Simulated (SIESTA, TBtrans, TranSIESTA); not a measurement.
# Green-function transport: Mo chain with an N atom bridging one bond (relaxed at zero bias, lead layers held), part 4 of 5

Aim: the current through Mo chain with an N atom bridging one bond (relaxed at zero bias, lead layers held) as the bias grows, with the potential solved under bias. The current runs along the third cell vector; the first and last atoms are layers of the leads.

SIESTA 5.4.2, TranSIESTA 5.4.2 and TBtrans 5.4.2; LDA, numerical atomic orbitals (DZP), PseudoDojo norm-conserving files converted to PSML; Green functions with half-infinite leads (the session's first sound run).

So far. Step 8 (The open system under bias, case first run, bias 0.5 V): The open region is not held to a fixed charge; it ends 0.048 electron over neutrality, which can shift levels. Step 9 (Transmission and current under bias, case first run …): The current is 53.7 μA for both spins, so I/V is 1.39 G0. TBtrans prints one spin, half of that.

## (10) Self-consistent junction under bias, case first run, bias 0.75 V

This step: LDA, numerical atomic orbitals (DZP), PseudoDojo norm-conserving files converted to PSML; open system by non-equilibrium Green functions (TranSIESTA 5.4.2).

The bias moves on to 0.75 V from the last converged density.

File DEV.fdf:

```
SystemLabel DEV
NumberOfAtoms 13
NumberOfSpecies 2
%block ChemicalSpeciesLabel
  1 42 Mo
  2 7 N
%endblock ChemicalSpeciesLabel
LatticeConstant 1.0 Ang
%block LatticeVectors
  9.000000 0.000000 0.000000
  0.000000 9.000000 0.000000
  0.000000 0.000000 27.200000
%endblock LatticeVectors
AtomicCoordinatesFormat Ang
%block AtomicCoordinatesAndAtomicSpecies
  4.500000 4.500000 1.125000 1
  4.500000 4.500000 3.375000 1
  4.500000 4.500000 5.625000 1
  4.500000 4.500000 7.875000 1
  4.254955 4.500002 9.896245 1
  4.499049 4.499999 12.540724 1
  6.069697 4.500001 13.600246 2
  4.499148 4.500001 14.662863 1
  4.255381 4.500001 17.303120 1
  4.500000 4.500000 19.325000 1
  4.500000 4.500000 21.575000 1
  4.500000 4.500000 23.825000 1
  4.500000 4.500000 26.075000 1
%endblock AtomicCoordinatesAndAtomicSpecies
XC.Functional LDA
XC.Authors PW92
PAO.BasisSize DZP
PAO.EnergyShift 0.01 Ry
PAO.SplitNorm 0.15
Mesh.Cutoff 300 Ry
ElectronicTemperature 300 K
Spin non-polarized
MaxSCFIterations 120
SCF.MustConverge true
SCF.DM.Tolerance 0.002
SCF.H.Tolerance 0.03 eV
TS.SCF.DM.Tolerance 0.0001
TS.SCF.H.Tolerance 3.675e-04 Ry
SCF.Mixer.Method Pulay
SCF.Mixer.Weight 0.1
SCF.Mixer.History 4
WriteMullikenPop 1
%block kgrid.MonkhorstPack
  1 0 0 0.0
  0 1 0 0.0
  0 0 6 0.0
%endblock kgrid.MonkhorstPack
%block TS.Elecs
  Left
  Right
%endblock TS.Elecs
%block TS.Elec.Left
  HS ELEC.TSHS
  DM-init bulk
  chemical-potential Left
  semi-inf-direction -A3
  electrode-position 1
  bulk true
  Eta 0.0001 eV
  Out-of-core true
  tbt.Out-of-core false
%endblock TS.Elec.Left
%block TS.Elec.Right
  HS ELEC.TSHS
  DM-init bulk
  chemical-potential Right
  semi-inf-direction +A3
  electrode-position end -1
  bulk true
  Eta 0.0001 eV
  Out-of-core true
  tbt.Out-of-core false
%endblock TS.Elec.Right
%block TS.ChemPots
  Left
  Right
%endblock TS.ChemPots
%block TS.ChemPot.Left
  mu V/2
  contour.eq
    begin
      C-Left
      T-Left
    end
%endblock TS.ChemPot.Left
%block TS.Contour.C-Left
  part circle
  from -80.0 eV + V/2 to -10 kT + V/2
  points 40
  method g-legendre
%endblock TS.Contour.C-Left
%block TS.Contour.T-Left
  part tail
  from prev to inf
  points 10
  method g-fermi
%endblock TS.Contour.T-Left
%block TS.ChemPot.Right
  mu -V/2
  contour.eq
    begin
      C-Right
      T-Right
    end
%endblock TS.ChemPot.Right
%block TS.Contour.C-Right
  part circle
  from -80.0 eV - V/2 to -10 kT - V/2
  points 40
  method g-legendre
%endblock TS.Contour.C-Right
%block TS.Contour.T-Right
  part tail
  from prev to inf
  points 10
  method g-fermi
%endblock TS.Contour.T-Right
TS.Elecs.Neglect.Principal true
TS.Contours.Eq.Pole 2.5 eV
%block TS.Contours.nEq
  neq
%endblock TS.Contours.nEq
%block TS.Contour.nEq.neq
  part line
  from -|V|/2 - 5 kT to |V|/2 + 5 kT
  delta 0.02 eV
  method mid-rule
%endblock TS.Contour.nEq.neq
SaveElectrostaticPotential true
DM.UseSaveDM true
SolutionMethod transiesta
TS.Voltage 0.75 eV
TS.SCF.dQ.Converge false
TS.Contours.nEq.Eta 0.005 eV
```

Started as:

```
$ OMP_NUM_THREADS=1 mpirun -n 4 siesta DEV.fdf > main.scf0.75.out
```

What it wrote:

```text
[...]
initatomlists: Number of atoms, orbitals, and projectors:     13   241   224
siesta: k-grid: Number of k-points = 4
ts: Voltage                                         =    0.7500 Volts
Attempting to read DM, EDM from TSDE file... Succeeded...
InitMesh: MESH = 96 x 96 x 288 = 2654208
[...]
iscf     Eharris(eV)        E_KS(eV)     FreeEng(eV)     dDmax    Ef(eV) dHmax(eV)
[...]
ts-scf:   16   -29929.023570   -29929.022996   -29929.022996  0.000200 -4.100797  0.008743
ts-q:    60.164    54.903     1.024    54.903     0.957  0.479E-01
[...]
ts-q:    60.164    54.903     1.024    54.903     0.958  0.486E-01
ts-scf:   19   -29929.035759   -29929.032115   -29929.032115  0.000065 -4.100797  0.003274
[...]
SCF Convergence by DM+H criterion
max |DM_out - DM_in|         :     0.0000651411
max |H_out - H_in|      (eV) :     0.0032741866
     Q(TS) - Q(dev)          :     0.0486009476
SCF cycle converged after 19 iterations
Total charge                  [Q]  :    173.04860
Excess charge                [dQ]  :  4.86009E-02
siesta:         Total =  -23185.263115
siesta:         Fermi =      -4.100797
dhscf: Vacuum level (max, mean) =    0.604917    0.010857 eV
Job completed
```

Run time: 17 s. Hardware: 4 MPI ranks of Arm Neoverse V1, shared host; peak memory 1 GiB.

The potential energy less that at 0 V, bias 0.75 V oscillates, so the rows of the table below give means over windows of 1 Å about each position, cut where the curve ends. Its maxima inside the range that stand out by 2 % of the span (Å: eV): 7.9: 0.355, 9.7: 0.349, 12.5: 0.235, 14.4: 0.187, 18.3: -0.291, 21.5: -0.322. Its minima: 6.4: 0.316, 8.9: 0.298, 11.4: 0.184, 13.5: 0.122, 17.5: -0.348, 19.3: -0.370.

Electrostatic, mean over the points within 1.5 Å of the atoms' projections. Potential energy less that at 0 V, bias 0.75 V against z; means over each step:

```tsv
z (Å)	potential energy less that at 0 V, bias 0.75 V (eV)
0	0.372
1	0.363
2	0.352
3	0.341
4	0.330
5	0.322
6	0.316
7	0.323
8	0.345
9	0.312
10	0.327
11	0.213
12	0.205
13	0.170
14	0.155
15	0.112
16	-0.129
17	-0.302
18	-0.313
19	-0.347
20	-0.342
21	-0.324
22	-0.323
23	-0.330
24	-0.340
25	-0.352
26	-0.363
27	-0.373
```

The open region is not held to a fixed charge; it ends 0.049 electron over neutrality, which can shift levels.

## (11) Transmission and current under bias, case first run, bias 0.75 V

This step: LDA, numerical atomic orbitals (DZP), PseudoDojo norm-conserving files converted to PSML; open system by non-equilibrium Green functions (TBtrans 5.4.2).

File TBT.fdf:

```
TS.Voltage 0.75 eV
%block TBT.k
  1 0 0 0.0
  0 1 0 0.0
  0 0 1 0.0
%endblock TBT.k
%block TBT.Contour.line
  from -2.0125 eV to 2.0125 eV
  delta 0.025 eV
  method mid-rule
%endblock TBT.Contour.line
TBT.T.Bulk true
TBT.DOS.Gf true
TBT.T.Eig 3
TBT.Elecs.Eta 0.0001 eV
TBT.DOS.A true
TBT.Current.Orb true
%include DEV.fdf
```

Started as:

```
$ OMP_NUM_THREADS=1 mpirun -n 4 tbtrans TBT.fdf > main.tbt0.75.out
```

What it wrote:

```text
[set-up: chosen lines alone; mixer, timer, moment and ruler lines and repeats of a warning are left out throughout]
                           *  WELCOME TO TBtrans  *
reinit: Reading from file TBT.fdf
reinit: System Label: DEV
tbt: Number of transport k-points = 1
tbt: Electronic temperature (reference)             =  300.0000 K
tbt: Voltage                                        =    0.7500 Volts
tbt:           >> Electrodes <<
tbt: >> Left
tbt:   Chemical shift                               =    0.375000 eV
tbt:   Electronic temperature                       =  300.000000 K
[...]
tbt:   Chemical shift                               =   -0.375000 eV
tbt:   Electronic temperature                       =  300.000000 K
tbt:   Electrode self-energy imaginary Eta          =  0.1000E-03 eV
ts:              >> TBtrans contour <<
 Left principal cell is perfect!
 Right principal cell is perfect!
Region (5): [A]-device
  [ 5 -- 9 ]
  [ 1 -- 4 ]
  [ 5 -- 9 ]
  [ 10 -- 13 ]
  [ 5 -- 9 ]
Region (2): [TRI] device region
tbt: [memory] sum of electrode and sparse: 1.232 MB
tbt: Estimated file size of DEV.TBT.nc: 4.616 MB
[...]
Currents (ensure entire Fermi function window):
Left -> Right, V [V] / I [A]: 0.750000     V / 0.396480E-04 A
Left -> Right, V [V] / P [W]: 0.750000     V / -.128282E-04 W
```

The job ended after 2.9 s (4 MPI ranks; peak memory 0.19 GiB).

One spin; bias 0.75 V. Transmission against energy, zero at the mean Fermi level:

energy (eV), transmission and a bar from the least value:
```
   -2.000       1.01 #####
   -1.900       0.77 ##
   -1.800       0.70 ##
   -1.700       0.68 #
   -1.600       0.67 #
   -1.500       0.67 #
   -1.400       0.67 #
   -1.300       0.65 #
   -1.200       1.17 #######
   -1.150       1.57 ###########
   -1.100       1.37 #########
   -1.000       1.24 ########
   -0.900       1.57 ###########
   -0.875       1.59 ###########
   -0.800       1.17 #######
   -0.700       1.06 ######
   -0.600       1.04 #####
   -0.500       1.08 ######
   -0.425       2.14 ##################
   -0.400       1.04 #####
   -0.300       1.06 ######
   -0.200       1.08 ######
   -0.100       1.12 ######
    0.000       1.19 #######
    0.100       1.31 ########
    0.200       1.53 ###########
    0.300       2.04 ################
    0.375       2.35 ####################
    0.400       2.29 ###################
    0.500       2.05 #################
    0.600       2.21 ##################
    0.700       2.58 ######################
    0.800       3.02 ###########################
    0.900       3.25 ##############################
    1.000       2.46 #####################
    1.100       2.52 ######################
    1.200       2.28 ###################
    1.300       1.92 ###############
    1.400       1.60 ############
    1.500       1.33 #########
    1.600       1.11 ######
    1.700       0.86 ###
    1.800       0.64 #
    1.900       0.56 
    2.000       0.58
```

The current is 79.3 μA for both spins, so I/V is 1.36 G0. TBtrans prints one spin, half of that.

## (12) Transmission and current under bias, case first run, bias 1 V

The self-consistent run for this step, of the same form as before, is left out; it ended after 17 cycles with 0.047 electron out of balance.

Changes to TBT.fdf since step 11:

```diff
@@ -1,2 +1,2 @@
-TS.Voltage 0.75 eV
+TS.Voltage 1.0 eV
 %block TBT.k
```

Started as:

```
$ OMP_NUM_THREADS=1 mpirun -n 4 tbtrans TBT.fdf > main.tbt1.out
```

What it wrote:

```text
[set-up: chosen lines alone; mixer, timer, moment and ruler lines and repeats of a warning are left out throughout]
                           *  WELCOME TO TBtrans  *
reinit: Reading from file TBT.fdf
reinit: System Label: DEV
tbt: Number of transport k-points = 1
tbt: Electronic temperature (reference)             =  300.0000 K
tbt: Voltage                                        =    1.0000 Volts
tbt:           >> Electrodes <<
tbt: >> Left
tbt:   Chemical shift                               =    0.500000 eV
tbt:   Electronic temperature                       =  300.000000 K
[...]
tbt:   Chemical shift                               =   -0.500000 eV
tbt:   Electronic temperature                       =  300.000000 K
tbt:   Electrode self-energy imaginary Eta          =  0.1000E-03 eV
ts:              >> TBtrans contour <<
 Left principal cell is perfect!
 Right principal cell is perfect!
Region (5): [A]-device
  [ 5 -- 9 ]
  [ 1 -- 4 ]
  [ 5 -- 9 ]
  [ 10 -- 13 ]
  [ 5 -- 9 ]
Region (2): [TRI] device region
tbt: [memory] sum of electrode and sparse: 1.232 MB
tbt: Estimated file size of DEV.TBT.nc: 4.616 MB
[...]
Currents (ensure entire Fermi function window):
Left -> Right, V [V] / I [A]:  1.00000     V / 0.533570E-04 A
Left -> Right, V [V] / P [W]:  1.00000     V / -.228308E-04 W
```

The job ended after 2.9 s (4 MPI ranks; peak memory 0.19 GiB).

One spin; bias 1 V. Table of transmission by energy, zero at the mean Fermi level:

```tsv
energy (eV)	transmission
-2.000	1.45
-1.800	0.868
-1.600	0.763
-1.400	0.740
-1.200	0.721
-1.000	1.16
-0.825	1.61
-0.800	1.44
-0.600	1.01
-0.400	1.08
-0.325	1.85
-0.200	1.05
0.000	1.14
0.200	1.38
0.400	2.20
0.600	2.25
0.800	3.08
0.825	3.29
1.000	2.37
1.100	2.43
1.200	2.29
1.400	1.67
1.600	1.08
1.800	0.545
1.875	0.754
2.000	0.627
```

The current is 107 μA for both spins, so I/V is 1.38 G0. TBtrans prints one spin, half of that.

## (13) Transmission and current under bias, case first run, bias 1.25 V

The self-consistent run for this step, of the same form as before, is left out; it ended after 19 cycles with 0.046 electron out of balance.

Changes to TBT.fdf since step 12:

```diff
@@ -1,2 +1,2 @@
-TS.Voltage 1.0 eV
+TS.Voltage 1.25 eV
 %block TBT.k
```

Started as:

```
$ OMP_NUM_THREADS=1 mpirun -n 4 tbtrans TBT.fdf > main.tbt1.25.out
```

What it wrote:

```text
[set-up: chosen lines alone; mixer, timer, moment and ruler lines and repeats of a warning are left out throughout]
                           *  WELCOME TO TBtrans  *
reinit: Reading from file TBT.fdf
reinit: System Label: DEV
tbt: Number of transport k-points = 1
tbt: Electronic temperature (reference)             =  300.0000 K
tbt: Voltage                                        =    1.2500 Volts
tbt:           >> Electrodes <<
tbt: >> Left
tbt:   Chemical shift                               =    0.625000 eV
tbt:   Electronic temperature                       =  300.000000 K
[...]
tbt:   Chemical shift                               =   -0.625000 eV
tbt:   Electronic temperature                       =  300.000000 K
tbt:   Electrode self-energy imaginary Eta          =  0.1000E-03 eV
ts:              >> TBtrans contour <<
 Left principal cell is perfect!
 Right principal cell is perfect!
Region (5): [A]-device
  [ 5 -- 9 ]
  [ 1 -- 4 ]
  [ 5 -- 9 ]
  [ 10 -- 13 ]
  [ 5 -- 9 ]
Region (2): [TRI] device region
tbt: [memory] sum of electrode and sparse: 1.232 MB
tbt: Estimated file size of DEV.TBT.nc: 4.616 MB
[...]
Currents (ensure entire Fermi function window):
Left -> Right, V [V] / I [A]:  1.25000     V / 0.679488E-04 A
Left -> Right, V [V] / P [W]:  1.25000     V / -.351336E-04 W
```

Wall time 2.9 s (4 MPI ranks); peak memory 0.2 GiB.

One spin; bias 1.25 V. Table of transmission by energy, zero at the mean Fermi level:

```tsv
energy (eV)	transmission
-2.000	1.46
-1.950	1.59
-1.900	1.41
-1.800	1.05
-1.700	0.904
-1.600	0.851
-1.500	0.830
-1.400	1.18
-1.300	0.867
-1.200	0.752
-1.100	0.564
-1.000	0.526
-0.900	1.05
-0.800	1.55
-0.775	1.57
-0.700	1.08
-0.600	0.993
-0.500	0.981
-0.400	0.998
-0.300	1.07
-0.200	2.13
-0.100	1.05
0.000	1.11
0.100	1.19
0.200	1.31
0.300	1.49
0.400	1.85
0.500	2.46
0.600	2.50
0.700	2.83
0.800	1.94
0.900	2.23
1.000	2.43
1.075	2.46
1.100	2.45
1.200	2.35
1.300	2.08
1.400	1.75
1.500	1.30
1.600	0.660
1.700	0.616
1.800	0.613
1.900	0.655
2.000	0.762
```

The current is 136 μA for both spins, so I/V is 1.40 G0. TBtrans prints one spin, half of that.

## (14) Transmission and current under bias, case first run, bias 1.5 V

The self-consistent run for this step, of the same form as before, is left out; it ended after 35 cycles with 0.041 electron out of balance.

Changes to TBT.fdf since step 13:

```diff
@@ -1,2 +1,2 @@
-TS.Voltage 1.25 eV
+TS.Voltage 1.5 eV
 %block TBT.k
```

Started as:

```
$ OMP_NUM_THREADS=1 mpirun -n 4 tbtrans TBT.fdf > main.tbt1.5.out
```

What it wrote:

```text
[set-up: chosen lines alone; mixer, timer, moment and ruler lines and repeats of a warning are left out throughout]
                           *  WELCOME TO TBtrans  *
reinit: Reading from file TBT.fdf
reinit: System Label: DEV
tbt: Number of transport k-points = 1
tbt: Electronic temperature (reference)             =  300.0000 K
tbt: Voltage                                        =    1.5000 Volts
tbt:           >> Electrodes <<
tbt: >> Left
tbt:   Chemical shift                               =    0.750000 eV
tbt:   Electronic temperature                       =  300.000000 K
[...]
tbt:   Chemical shift                               =   -0.750000 eV
tbt:   Electronic temperature                       =  300.000000 K
tbt:   Electrode self-energy imaginary Eta          =  0.1000E-03 eV
ts:              >> TBtrans contour <<
 Left principal cell is perfect!
 Right principal cell is perfect!
Region (5): [A]-device
  [ 5 -- 9 ]
  [ 1 -- 4 ]
  [ 5 -- 9 ]
  [ 10 -- 13 ]
  [ 5 -- 9 ]
Region (2): [TRI] device region
tbt: [memory] sum of electrode and sparse: 1.232 MB
tbt: Estimated file size of DEV.TBT.nc: 4.616 MB
[...]
Currents (ensure entire Fermi function window):
Left -> Right, V [V] / I [A]:  1.50000     V / 0.792244E-04 A
Left -> Right, V [V] / P [W]:  1.50000     V / -.499046E-04 W
```

Wall time 3 s (4 MPI ranks); peak memory 0.2 GiB.

One spin; bias 1.5 V. Table of transmission by energy, zero at the mean Fermi level:

```tsv
energy (eV)	transmission
-2.000	1.19
-1.900	1.65
-1.800	1.24
-1.700	0.997
-1.600	0.905
-1.500	1.03
-1.400	0.929
-1.300	0.868
-1.200	0.798
-1.100	0.658
-1.000	0.421
-0.900	0.450
-0.800	1.56
-0.700	1.02
-0.600	0.980
-0.500	0.974
-0.400	0.983
-0.300	1.01
-0.200	1.08
-0.100	1.64
-0.075	1.71
0.000	1.07
0.100	1.15
0.200	1.24
0.300	1.38
0.400	1.62
0.500	2.11
0.575	2.50
0.600	2.20
0.650	2.37
0.700	2.08
0.800	1.91
0.900	2.12
1.000	2.36
1.100	2.50
1.175	2.55
1.200	2.55
1.300	2.36
1.400	1.09
1.500	0.836
1.600	0.735
1.700	0.681
1.800	0.671
1.900	0.706
2.000	0.789
```

The current is 158 μA for both spins, so I/V is 1.36 G0. TBtrans prints one spin, half of that.

## (15) Current against voltage, case first run

This step: LDA, numerical atomic orbitals (DZP), PseudoDojo norm-conserving files converted to PSML; open system by non-equilibrium Green functions (SIESTA post-processed).

The currents of all voltages are gathered, beside the estimate that a fixed zero-bias T(E) would give.

Current through one cell, both spins against bias:

```tsv
bias (V)	self-consistent (μA)	from the zero-bias transmission (μA)
0.000	0	0
0.250	28.0	30.2
0.500	53.7	61.1
0.750	79.3	89.4
1.000	107	119
1.250	136	154
1.500	158	193
```

## (16) The open system under bias, case bias reversed, bias -0.25 V

This step: LDA, numerical atomic orbitals (DZP), PseudoDojo norm-conserving files converted to PSML; open system by non-equilibrium Green functions (TranSIESTA 5.4.2).

The bias is reversed, starting again from a zero-bias density: -0.25 V.

Changes to DEV.fdf since step 10:

```diff
@@ -136,3 +136,3 @@
 SolutionMethod transiesta
-TS.Voltage 0.75 eV
+TS.Voltage -0.25 eV
 TS.SCF.dQ.Converge false
```

Started as:

```
$ OMP_NUM_THREADS=1 mpirun -n 4 siesta DEV.fdf > reverse.scf-0.25.out
```

What it wrote:

```text
[...]
initatomlists: Number of atoms, orbitals, and projectors:     13   241   224
siesta: k-grid: Number of k-points = 4
ts: Voltage                                         =   -0.2500 Volts
Attempting to read DM, EDM from TSDE file... Succeeded...
InitMesh: MESH = 96 x 96 x 288 = 2654208
[...]
iscf     Eharris(eV)        E_KS(eV)     FreeEng(eV)     dDmax    Ef(eV) dHmax(eV)
[...]
ts-scf:   14   -29929.257639   -29929.276504   -29929.276504  0.000508 -4.100797  0.005714
ts-q:    60.142    54.903     0.990    54.903     1.011  0.464E-01
[...]
ts-q:    60.142    54.903     0.990    54.903     1.011  0.461E-01
ts-scf:   17   -29929.275555   -29929.277736   -29929.277736  0.000071 -4.100797  0.003020
[...]
SCF Convergence by DM+H criterion
max |DM_out - DM_in|         :     0.0000714321
max |H_out - H_in|      (eV) :     0.0030200330
     Q(TS) - Q(dev)          :     0.0460597052
SCF cycle converged after 17 iterations
Total charge                  [Q]  :    173.04606
Excess charge                [dQ]  :  4.60597E-02
siesta:         Total =  -23185.508736
siesta:         Fermi =      -4.100797
dhscf: Vacuum level (max, mean) =    0.525368   -0.006373 eV
Job completed
```

Wall time 15 s (4 MPI ranks); peak memory 1.1 GiB.

Electrostatic, mean over the points within 1.5 Å of the atoms' projections. Potential energy less that at 0 V, bias -0.25 V against z:

z (Å), potential energy less that at 0 V, bias -0.25 V (eV) and a bar from the least value:
```
        0     -0.125 
        1     -0.121 
        2     -0.117 #
        3     -0.114 #
        4     -0.110 ##
        5     -0.108 ##
        6     -0.107 ##
        7     -0.110 ##
        8     -0.122 
        9     -0.098 ###
       10     -0.116 #
       11     -0.064 #######
       12      0.001 ###############
       13      0.035 ###################
       14      0.024 ##################
       15      0.052 #####################
       16      0.059 ######################
       17      0.105 ############################
       18      0.102 ###########################
       19      0.115 #############################
       20      0.110 ############################
       21      0.106 ############################
       22      0.108 ############################
       23      0.110 ############################
       24      0.114 #############################
       25      0.117 #############################
       26      0.121 ##############################
       27      0.125 ##############################
```

The open region is not held to a fixed charge; it ends 0.046 electron over neutrality, which can shift levels.

(Part 4 of 5 ends here.)

[Logs are printed without paths, hosts, clocks, repeated set-up lines and the standing remarks that a program may print on its own settings, such as how far it seeks lower states.]

[Hosts, paths, dates, database ids (printed as entryN), source tags and the programs' standing remarks are cut or masked in the printed files.]

[The hand estimate by Mott's formula is printed only where it lies within 25 % of the full integral.]
